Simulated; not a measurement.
# SnS2 monolayer (2H) under uniaxial strain along a, the zigzag direction, with the width clamped

Wanted: the shifts of the zone-centre modes of SnS2 monolayer (2H) with strain.

Program: an electronic-structure code. Level of theory: DFT PBE, scalar-relativistic, plane waves, PAW; PAW set soft_1. Results are calculated unless marked as measured.

**1. The structure**

The cell holds 3 atoms: 1 Sn and 2 S. Cell: a = 3.670 Å, b = 3.670 Å, c = 30.000 Å, α = 90.0°, β = 90.0°, γ = 120.0°. Vacuum lies along c. The height across the vacuum is the one that the program set for its solve, not the one typed.

**2. A rough relaxation first**

The start is far from rest, so a relaxation with loose tolerances brings it close first. The program lengthens the typed cell of 20.0 Å along the normal to 30.0 Å, as its cut-off of the electrostatics needs, and moves no atom.

File input.yaml:

```yaml
crystal:
  lattice:
    - [3.67, 0.0, 0.0]
    - [-1.835, 3.17831, 0.0]
    - [0.0, 0.0, 20.0]
  atoms:
    - { symbol: Sn, position: [0.333333, 0.666667, 0.5] }
    - { symbol: S, position: [0.666667, 0.333333, 0.5775] }
    - { symbol: S, position: [0.666667, 0.333333, 0.4225] }
  periodic: [true, true, false]
kpoints:
  mp_grid: { grid: [6, 6, 1] }
hamiltonian:
  xc: pbe
  pseudopotentials: { kind: paw, paw: { folder: soft_1 } }
scf:
  occupations: { method: gaussian, width: 0.1 }
output:
  forces: true
  stress: true
  eigenvalues: true
relax:
  adjacent_minimum: "off"
  f_tol: 0.05
  max_steps: 80
  cell: { stress_2d_tol: 0.02 }
```

Run with:

```sh
$ dft run input.yaml --threads 4 --pin off --max-ram 16384MiB --backend cpu --events-out ev --progress --plain --runs-dir out
```

Numbers of over 12 decimals in the logs are rounded to 6 here.

The log of the run:

```text
[...]
F+E_penalty+E_count = -7828.68936915 eV   max|allowed force component| = 1.741e-3 eV/Å   (the final SCF, on the basis selected at the relaxed cell)
  cell:  # Å, volume = 339.7359 Å³
    - [3.616136, 0, 0]
    - [-1.808068, 3.131666, 0]
    - [0, 0, 30.0]
  atoms:
    - { symbol: Sn, position: [0.333333, 0.666667, 0.333333] }
    - { symbol: S, position: [0.666667, 0.333333, 0.387185] }
    - { symbol: S, position: [0.666667, 0.333333, 0.279481] }
[key lines of the parts left out:]
SCF converged after 7 iterations
Free energy (F): -7828.689369 eV
Fermi energy:    -6.035925 eV
P = ½ c Tr σ = -0.0037 N/m
```

It took 11 s on 4 threads of Arm Neoverse V1, shared host; peak memory 0.55 GiB.

The steps of the relaxation:

```
step  energy less that of the first step (eV)  largest force component (eV/Å)  volume (Å³)
   1                                   0.0000                          0.9538       349.93
   2                                   0.1368                          1.5252       337.37
   3                                  -0.0695                          0.1926       342.63
   4                                  -0.0729                          0.0449       341.60
   5                                  -0.0736                          0.0082       340.07
   6                                  -0.0736                          0.0017       339.74
  7*                                  -0.0735                          0.0017       339.74
```

Relaxation steps marked * repeat the geometry before them on a plane-wave basis chosen anew for their cell, so energy and pressure can jump there. Relaxation step 2 was tried and not accepted.

Forces are held to the 12 operations that the run works with; a distortion that breaks them can't arise in this run.

```
cell as run  before  after  change
      a (Å)   3.670  3.616  -1.5 %
      b (Å)   3.670  3.616  -1.5 %
```

The atoms that moved most (Å, along periodic axes as changes of fractional coordinates times the final cell, across vacuum about the mean position):

```
atom     dx     dy      dz  length
  S2  0.000  0.000   0.066   0.066
  S3  0.000  0.000  -0.066   0.066
```

Final coordinates:

```
Sn S
1.0
     3.61614    0.00000    0.00000
    -1.80807    3.13167    0.00000
     0.00000    0.00000   30.00000
Sn S
1 2
Direct
  0.33333 0.66667 0.33333
  0.66667 0.33333 0.38719
  0.66667 0.33333 0.27948
```

This step gave:

* gap on the k-mesh: 0.7806 eV
* area per atom: 3.775 Å²

The relaxation ends with a largest force component of 0.0017 eV/Å.

**3. Bringing the structure to rest**

The cell and atoms are relaxed, since residual forces and stress would shift the frequencies.

File input.yaml:

```yaml
crystal:
  lattice:
    - [3.6161360097, 0.0, 0.0]
    - [-1.8080680049, 3.1316656479, 0.0]
    - [0.0, 0.0, 30.0]
  atoms:
    - { symbol: Sn, position: [0.3333333333, 0.6666666667, 0.3333333333] }
    - { symbol: S, position: [0.6666666667, 0.3333333333, 0.3871853485] }
    - { symbol: S, position: [0.6666666667, 0.3333333333, 0.2794813181] }
  periodic: [true, true, false]
kpoints:
  mp_grid: { grid: [9, 9, 1] }
hamiltonian:
  xc: pbe
  pseudopotentials: { kind: paw, paw: { folder: soft_1 } }
scf:
  occupations: { method: gaussian, width: 0.02 }
output:
  forces: true
  stress: true
  eigenvalues: true
  write_density: true
  write_potential: true
  elf: true
  volumetric_format: npy
relax:
  adjacent_minimum: "off"
  f_tol: 0.005
  max_steps: 80
  cell: { stress_2d_tol: 0.02 }
```

The log of the run:

```text
[...]
Crystal: 3 atoms, lattice volume = 339.736 Å³
Basis set: ecut = 420 eV, 6569 PW (Γ), exchange–correlation on 50×50×432 points (8 copies of the dense FFT grid, shifted against one another)
Bands: 17, of which v1, the nominal top of the filled ones, is band 13 counted from 1 (12 counted from 0)
Symmetry: 12 space group operations
[...]
k-points: 12 of 81 (time reversal used)
[...]
SCF iter   1: F=—  HF=-7829.348833 eV  |F-HF|=—  |Δ(HF+E_count)|=         —  Δρ=1.87e-2  dr2=2.27e0  ethr=3.10e-3  ⟨swp⟩=17.1  Hψ=2217  notcnv=0
[...]
SCF iter   9: F=-7828.700754 eV  HF=-7828.700754 eV  |F-HF|=5.73e-8  |Δ(HF+E_count)|=   2.82e-7  Δρ=3.87e-6  dr2=4.68e-8  ethr=3.85e-10  ⟨swp⟩=19.1  Hψ=2453  notcnv=0
SCF 1 converged in 9 iterations: F = -7828.700754 eV  dr2 = 4.68e-8
[...]
relax step   1: F+E_penalty+E_count = -7828.70075358 eV  Δ(F+E_penalty+E_count) = +0.000e0 eV  max|allowed force component| = 1.555e-3 eV/Å  Δτ_max = 0.0000 Å  P = -0.045 N/m  Ω = 339.736 Å³  fix = [c, alpha, beta]  reactions: c -0.000 N/m  (9 SCF iters, dr2 threshold 1.00e-7 eV, accepted)
Crystal: 3 atoms, lattice volume = 339.332 Å³
[...]
SCF iter   6: F=-7828.700748 eV  HF=-7828.700748 eV  |F-HF|=3.38e-10  |Δ(HF+E_count)|=  7.78e-10  Δρ=2.94e-7  dr2=3.47e-10  ethr=1.11e-11  ⟨swp⟩=14.2  Hψ=1856  notcnv=0
SCF 2 converged in 6 iterations: F = -7828.700748 eV  dr2 = 3.47e-10
relax step   2: F+E_penalty+E_count = -7828.70074841 eV  Δ(F+E_penalty+E_count) = +5.173e-6 eV  max|allowed force component| = 1.787e-2 eV/Å  Δτ_max = 0.0015 Å  P = +0.012 N/m  Ω = 339.332 Å³  energy of the carried Pulay correction = +6.098e-6 eV  fix = [c, alpha, beta]  (6 SCF iters, dr2 threshold 2.87e-9 eV, rejected (line search))
Crystal: 3 atoms, lattice volume = 339.540 Å³
[...]
SCF iter   7: F=-7828.700769 eV  HF=-7828.700769 eV  |F-HF|=2.00e-11  |Δ(HF+E_count)|=  9.09e-13  Δρ=1.79e-8  dr2=1.40e-12  ethr=1.00e-12  ⟨swp⟩=11.9  Hψ=1624  notcnv=0
SCF 3 converged in 7 iterations: F = -7828.700769 eV  dr2 = 1.40e-12
relax step   3: F+E_penalty+E_count = -7828.70076869 eV  Δ(F+E_penalty+E_count) = -1.510e-5 eV  max|allowed force component| = 1.504e-3 eV/Å  Δτ_max = 0.0001 Å  P = -0.013 N/m  Ω = 339.540 Å³  energy of the carried Pulay correction = +2.956e-6 eV  fix = [c, alpha, beta]  reactions: c -0.000 N/m  (7 SCF iters, accepted)
[...]
SCF iter  11: F=-7828.700766 eV  HF=-7828.700766 eV  |F-HF|=2.73e-11  |Δ(HF+E_count)|=  4.55e-12  Δρ=1.04e-8  dr2=1.07e-12  ethr=1.00e-12  ⟨swp⟩=6.8  Hψ=901  notcnv=0
SCF 4 converged in 11 iterations: F = -7828.700766 eV  dr2 = 1.07e-12
relax step   4: F+E_penalty+E_count = -7828.70076572 eV  Δ(F+E_penalty+E_count) = +2.966e-6 eV  max|allowed force component| = 1.504e-3 eV/Å  Δτ_max = 0.0000 Å  P = -0.013 N/m  Ω = 339.540 Å³  fix = [c, alpha, beta]  reactions: c -0.000 N/m  stress off target by 1.30e-2 N/m on what of the cell is left free  SCF on the basis re-selected at this cell (its energy is not comparable with the rows above)  (11 SCF iters)
[...]
SCF converged after 11 iterations
Free energy (F): -7828.700766 eV
[...]
Internal energy: -7828.700766 eV  (E = F + TS)
E sigma→0 (E₀):  -7828.700766 eV
Fermi energy:    -6.001108 eV
[...]
--- Forces (eV/Å), atoms counted from 1 ---
  atom   1  Sn    -0.00000000    -0.00000000    -0.00000000
  atom   2  S      0.00000000    -0.00000000     0.00150418
  atom   3  S      0.00000000    -0.00000000    -0.00150418
  max |Σ_I F_I| component: 1.11e-16 eV/Å
--- 2D stress c σ (N/m, compression-positive) ---
       -0.013035       0.000000       0.000000
        0.000000      -0.013035      -0.000000
        0.000000      -0.000000      -0.000000
  P = ½ c Tr σ = -0.0130 N/m
--- Band table (eV; the first three rows and the last of 12) ---
  k-point 0: bands = [... 9 lower, -7.1950, -7.1950, -6.4276, -6.4276, -5.3309, -1.8523, -1.3877, -1.3877]
  k-point 1: bands = [... 9 lower, -7.8287, -7.4165, -6.9874, -6.5098, -4.7394, -1.9434, -1.2907, -1.1397]
  k-point 2: bands = [... 9 lower, -8.4812, -7.8972, -7.2969, -6.7046, -4.5510, -2.6626, -0.7517, -0.7318]
  k-point 11: bands = [... 9 lower, -9.9444, -9.5569, -8.5772, -6.5753, -4.8069, -3.4659, 0.2633, 0.5294]
--- Relaxed structure (3 steps of the walk, 2 accepted, 1 SCFs on fresh bases) ---
[...]
cell:  # Å, volume = 339.5400 Å³
    - [3.615093, 2.885913993813476e-11, 0]
    - [-1.807547, 3.130763, 0]
    - [0, 0, 30.0]
  atoms:
    - { symbol: Sn, position: [0.333333, 0.666667, 0.333333] }
    - { symbol: S, position: [0.666667, 0.333333, 0.387189] }
    - { symbol: S, position: [0.666667, 0.333333, 0.279478] }
```

Wall time 12 s (4 threads); peak memory 0.58 GiB; 45 s of CPU time.

Little changed from the start: no atom moved by 0.005 Å and no cell edge by 0.1 %.

Numbers from this step:

```yaml
gap_on_the_k_mesh: 0.8536 eV
area_per_atom: 3.773 Å²
```

Valence density in the ac plane at fractional y = 0.333, with atoms of S within 0.2 Å of it. It is the smooth field of the valence electrons, not physical close to the nuclei.

Ten steps, logarithmic in the rise over the least value, from '_' (0.00 × 1e-1 e/Å³) to '@' (9.92 × 1e-1 e/Å³), each cell a mean:
```
____________________________
____________________________
____________________________
____________________________
____________________________
____________________________
____________________________
____________________________
____________________________
____________________________
____________________________
____________________________
____________________________
::::....::--==++********++==
**++====**##@@@@@@@@@@@@@@%%
****##########%%%%%%%%%%####
**********##%%%%@@@@@@%%%%##
**======++##%%@@@@@@@@@@@@%%
::........::--==++++++====--
____________________________
____________________________
____________________________
____________________________
____________________________
```
Columns run along a (3.6 Å), rows up along c (30.0 Å). Atoms in or near the plane, at fractional coordinates: S at (0.67, 0.39), S at (0.67, 0.28).

Electrostatic potential energy in the ac plane at fractional y = 0.333, with atoms of S within 0.2 Å of it. With pseudopotentials it is smooth inside the atoms' cores, unlike the true potential.

Ten even steps from '_' (-31 eV) to '@' (0 eV), each cell a mean:
```
@@@@@@@@@@@@@@@@@@@@@@@@@@@@
@@@@@@@@@@@@@@@@@@@@@@@@@@@@
@@@@@@@@@@@@@@@@@@@@@@@@@@@@
@@@@@@@@@@@@@@@@@@@@@@@@@@@@
@@@@@@@@@@@@@@@@@@@@@@@@@@@@
@@@@@@@@@@@@@@@@@@@@@@@@@@@@
@@@@@@@@@@@@@@@@@@@@@@@@@@@@
@@@@@@@@@@@@@@@@@@@@@@@@@@@@
@@@@@@@@@@@@@@@@@@@@@@@@@@@@
@@@@@@@@@@@@@@@@@@@@@@@@@@@@
@@@@@@@@@@@@@@@@@@@@@@@@@@@@
@@@@@@@@@@@@@@@@@@@@@@@@@@@@
@@@@@@@@@@@@@@@@@@@@@@@@@@@@
@@@@@@@@@@@@@@@@%%%%%%@@@@@@
%%@@@@@@%%##==..________--**
##**++****####**++++++**####
####****######++======++**##
%%@@@@@@@@%%++::..____..--##
@@@@@@@@@@@@@@@@@@@@@@@@@@@@
@@@@@@@@@@@@@@@@@@@@@@@@@@@@
@@@@@@@@@@@@@@@@@@@@@@@@@@@@
@@@@@@@@@@@@@@@@@@@@@@@@@@@@
@@@@@@@@@@@@@@@@@@@@@@@@@@@@
@@@@@@@@@@@@@@@@@@@@@@@@@@@@
```
Columns run along a (3.6 Å; values clipped at the 3rd and 97th percentile), rows up along c (30.0 Å). Atoms in or near the plane, at fractional coordinates: S at (0.67, 0.39), S at (0.67, 0.28).

ELF in the ac plane at fractional y = 0.333, with atoms of S within 0.2 Å of it. It is the smooth field of the valence electrons, not physical close to the nuclei.

Values, 24 rows by 14 columns, each cell a mean:
```
0.00 0.00 0.00 0.00 0.00 0.00 0.00 0.00 0.00 0.00 0.00 0.00 0.00 0.00
0.00 0.00 0.00 0.00 0.00 0.00 0.00 0.00 0.00 0.00 0.00 0.00 0.00 0.00
0.00 0.00 0.00 0.00 0.00 0.00 0.00 0.00 0.00 0.00 0.00 0.00 0.00 0.00
0.00 0.00 0.00 0.00 0.00 0.00 0.00 0.00 0.00 0.00 0.00 0.00 0.00 0.00
0.00 0.00 0.00 0.00 0.00 0.00 0.00 0.00 0.00 0.00 0.00 0.00 0.00 0.00
0.00 0.00 0.00 0.00 0.00 0.00 0.00 0.00 0.00 0.00 0.00 0.00 0.00 0.00
0.00 0.00 0.00 0.00 0.00 0.00 0.00 0.00 0.00 0.00 0.00 0.00 0.00 0.00
0.00 0.00 0.00 0.00 0.00 0.00 0.00 0.00 0.00 0.00 0.00 0.00 0.00 0.00
0.00 0.00 0.00 0.00 0.00 0.00 0.00 0.00 0.00 0.00 0.00 0.00 0.00 0.00
0.00 0.00 0.00 0.00 0.00 0.00 0.00 0.00 0.00 0.00 0.00 0.00 0.00 0.00
0.00 0.00 0.00 0.00 0.00 0.00 0.00 0.00 0.00 0.00 0.00 0.00 0.00 0.00
0.00 0.00 0.00 0.00 0.00 0.00 0.00 0.00 0.00 0.00 0.00 0.00 0.00 0.00
0.01 0.00 0.00 0.00 0.01 0.02 0.06 0.10 0.14 0.15 0.15 0.12 0.08 0.04
0.22 0.06 0.01 0.03 0.15 0.39 0.60 0.71 0.77 0.79 0.78 0.74 0.65 0.50
0.55 0.23 0.08 0.15 0.42 0.72 0.84 0.78 0.50 0.34 0.39 0.69 0.84 0.80
0.34 0.26 0.23 0.25 0.30 0.40 0.49 0.50 0.47 0.44 0.45 0.49 0.50 0.45
0.39 0.27 0.22 0.24 0.34 0.48 0.59 0.61 0.54 0.47 0.50 0.59 0.61 0.55
0.53 0.20 0.06 0.12 0.40 0.71 0.84 0.79 0.57 0.45 0.49 0.72 0.84 0.79
0.16 0.04 0.01 0.02 0.10 0.30 0.50 0.61 0.68 0.70 0.70 0.64 0.55 0.40
0.00 0.00 0.00 0.00 0.00 0.01 0.03 0.06 0.08 0.09 0.09 0.07 0.04 0.02
0.00 0.00 0.00 0.00 0.00 0.00 0.00 0.00 0.00 0.00 0.00 0.00 0.00 0.00
0.00 0.00 0.00 0.00 0.00 0.00 0.00 0.00 0.00 0.00 0.00 0.00 0.00 0.00
0.00 0.00 0.00 0.00 0.00 0.00 0.00 0.00 0.00 0.00 0.00 0.00 0.00 0.00
0.00 0.00 0.00 0.00 0.00 0.00 0.00 0.00 0.00 0.00 0.00 0.00 0.00 0.00
```
Columns run along a (3.6 Å), rows up along c (30.0 Å). Atoms in or near the plane, at fractional coordinates: S at (0.67, 0.39), S at (0.67, 0.28).

**4. Tight relaxation**

Phonons need small forces and stress, so the relaxation is finished with tight tolerances on 9×9×1 k points.

input.yaml, the sections that differ from step 3:

```yaml
crystal:
  lattice:
    - [3.6150934786, 0.0, 0.0]
    - [-1.8075467393, 3.1307627895, 0.0]
    - [0.0, 0.0, 30.0]
  atoms:
    - { symbol: Sn, position: [0.3333333333, 0.6666666667, 0.3333333333] }
    - { symbol: S, position: [0.6666666667, 0.3333333333, 0.3871887067] }
    - { symbol: S, position: [0.6666666667, 0.3333333333, 0.27947796] }
  periodic: [true, true, false]
scf:
  occupations: { method: fixed }
relax:
  adjacent_minimum: "off"
  f_tol: 0.001
  max_steps: 60
  cell: { stress_2d_tol: 0.002 }
# kpoints, hamiltonian, output: as in step 3
```

The log of the run:

```text
[...]
Crystal: 3 atoms, lattice volume = 339.540 Å³
Basis set: ecut = 420 eV, 6569 PW (Γ), exchange–correlation on 50×50×432 points (8 copies of the dense FFT grid, shifted against one another)
Bands: 17, of which v1, the nominal top of the filled ones, is band 13 counted from 1 (12 counted from 0)
Symmetry: 12 space group operations
[...]
k-points: 12 of 81 (time reversal used)
[...]
--- Relaxed structure (4 steps of the walk, 3 accepted, 1 SCFs on fresh bases) ---
[...]
cell:  # Å, volume = 339.4630 Å³
    - [3.614684, 0.0, 0.0]
    - [-1.807342, 3.130408, 0.0]
    - [0.0, 0.0, 30.0]
  atoms:
    - { symbol: Sn, position: [0.333333, 0.666667, 0.333333] }
    - { symbol: S, position: [0.666667, 0.333333, 0.387194] }
    - { symbol: S, position: [0.666667, 0.333333, 0.279473] }
[key lines of the parts left out:]
SCF converged after 10 iterations
Free energy (F): -7828.700767 eV
Fermi energy:    -6.426500 eV
P = ½ c Tr σ = -0.0013 N/m
```

The job ended after 15 s (4 threads; peak memory 0.58 GiB).

Little changed from the start: no atom moved by 0.005 Å and no cell edge by 0.1 %.

This step gave:

| Item | Value |
| --- | --- |
| gap on the k-mesh | 0.8530 eV |
| area per atom | 3.772 Å² |

Electrostatic potential energy in the ac plane at fractional y = 0.333, with atoms of S within 0.2 Å of it. With pseudopotentials it is smooth inside the atoms' cores, unlike the true potential.

Ten even steps from '0' (-31 eV) to '9' (0 eV), each cell a mean:
```
99999999999999
99999999999999
99999999999999
99999999999999
99999999999999
99999999999999
99999999999999
99999999999999
99999999999999
99999999999999
99999999999999
99999999999999
99999999999999
99999999888999
89998741000036
76566776555677
77667775444567
89999852100137
99999999999999
99999999999999
99999999999999
99999999999999
99999999999999
99999999999999
```
Columns run along a (3.6 Å; values clipped at the 3rd and 97th percentile), rows up along c (30.0 Å). Atoms in or near the plane, at fractional coordinates: S at (0.67, 0.39), S at (0.67, 0.28).

ELF in the ac plane at fractional y = 0.333, with atoms of S within 0.2 Å of it. It is the smooth field of the valence electrons, not physical close to the nuclei.

Ten even steps from '0' (0.00) to '9' (0.84), each cell a mean:
```
00000000000000
00000000000000
00000000000000
00000000000000
00000000000000
00000000000000
00000000000000
00000000000000
00000000000000
00000000000000
00000000000000
00000000000000
00000001111100
20001478999875
62115899544899
33223455555555
43224577655676
62014899655899
10001357888764
00000000011000
00000000000000
00000000000000
00000000000000
00000000000000
```
Columns run along a (3.6 Å), rows up along c (30.0 Å). Atoms in or near the plane, at fractional coordinates: S at (0.67, 0.39), S at (0.67, 0.28).

Valence density in the ac plane at fractional y = 0.333, with atoms of S within 0.2 Å of it. It is the smooth field of the valence electrons, not physical close to the nuclei.

Values in units of 1e-1 e/Å³, 24 rows by 14 columns, each cell a mean:
```
0.0 0.0 0.0 0.0 0.0 0.0 0.0 0.0 0.0 0.0 0.0 0.0 0.0 0.0
0.0 0.0 0.0 0.0 0.0 0.0 0.0 0.0 0.0 0.0 0.0 0.0 0.0 0.0
0.0 0.0 0.0 0.0 0.0 0.0 0.0 0.0 0.0 0.0 0.0 0.0 0.0 0.0
0.0 0.0 0.0 0.0 0.0 0.0 0.0 0.0 0.0 0.0 0.0 0.0 0.0 0.0
0.0 0.0 0.0 0.0 0.0 0.0 0.0 0.0 0.0 0.0 0.0 0.0 0.0 0.0
0.0 0.0 0.0 0.0 0.0 0.0 0.0 0.0 0.0 0.0 0.0 0.0 0.0 0.0
0.0 0.0 0.0 0.0 0.0 0.0 0.0 0.0 0.0 0.0 0.0 0.0 0.0 0.0
0.0 0.0 0.0 0.0 0.0 0.0 0.0 0.0 0.0 0.0 0.0 0.0 0.0 0.0
0.0 0.0 0.0 0.0 0.0 0.0 0.0 0.0 0.0 0.0 0.0 0.0 0.0 0.0
0.0 0.0 0.0 0.0 0.0 0.0 0.0 0.0 0.0 0.0 0.0 0.0 0.0 0.0
0.0 0.0 0.0 0.0 0.0 0.0 0.0 0.0 0.0 0.0 0.0 0.0 0.0 0.0
0.0 0.0 0.0 0.0 0.0 0.0 0.0 0.0 0.0 0.0 0.0 0.0 0.0 0.0
0.0 0.0 0.0 0.0 0.0 0.0 0.0 0.0 0.0 0.0 0.0 0.0 0.0 0.0
0.3 0.2 0.1 0.1 0.2 0.4 0.8 1.4 2.0 2.3 2.2 1.6 1.0 0.6
1.9 1.0 0.7 0.9 1.5 3.2 6.5 9.5 9.2 7.4 8.3 9.9 7.9 4.5
2.4 2.4 2.5 2.5 2.4 2.6 3.3 4.2 4.9 5.1 5.0 4.5 3.6 2.8
2.4 2.1 2.1 2.2 2.3 2.9 4.2 5.6 6.3 6.3 6.3 6.0 4.7 3.4
1.6 0.9 0.6 0.7 1.3 2.8 5.8 8.5 8.5 7.2 7.9 9.0 7.0 3.9
0.2 0.1 0.1 0.1 0.1 0.3 0.5 0.7 1.0 1.2 1.1 0.8 0.6 0.3
0.0 0.0 0.0 0.0 0.0 0.0 0.0 0.0 0.0 0.0 0.0 0.0 0.0 0.0
0.0 0.0 0.0 0.0 0.0 0.0 0.0 0.0 0.0 0.0 0.0 0.0 0.0 0.0
0.0 0.0 0.0 0.0 0.0 0.0 0.0 0.0 0.0 0.0 0.0 0.0 0.0 0.0
0.0 0.0 0.0 0.0 0.0 0.0 0.0 0.0 0.0 0.0 0.0 0.0 0.0 0.0
0.0 0.0 0.0 0.0 0.0 0.0 0.0 0.0 0.0 0.0 0.0 0.0 0.0 0.0
```
Columns run along a (3.6 Å), rows up along c (30.0 Å). Atoms in or near the plane, at fractional coordinates: S at (0.67, 0.39), S at (0.67, 0.28).

The largest force component left is 0.19 meV/Å, within the tolerances set.

(Continued in part 2 of 2.)

[Logs are printed without paths, hosts, clocks, repeated set-up lines and the standing remarks that a program may print on its own settings, such as how far it seeks lower states.]

[Hosts, paths, dates, database ids (printed as entryN), source tags and the programs' standing remarks are cut or masked in the printed files.]
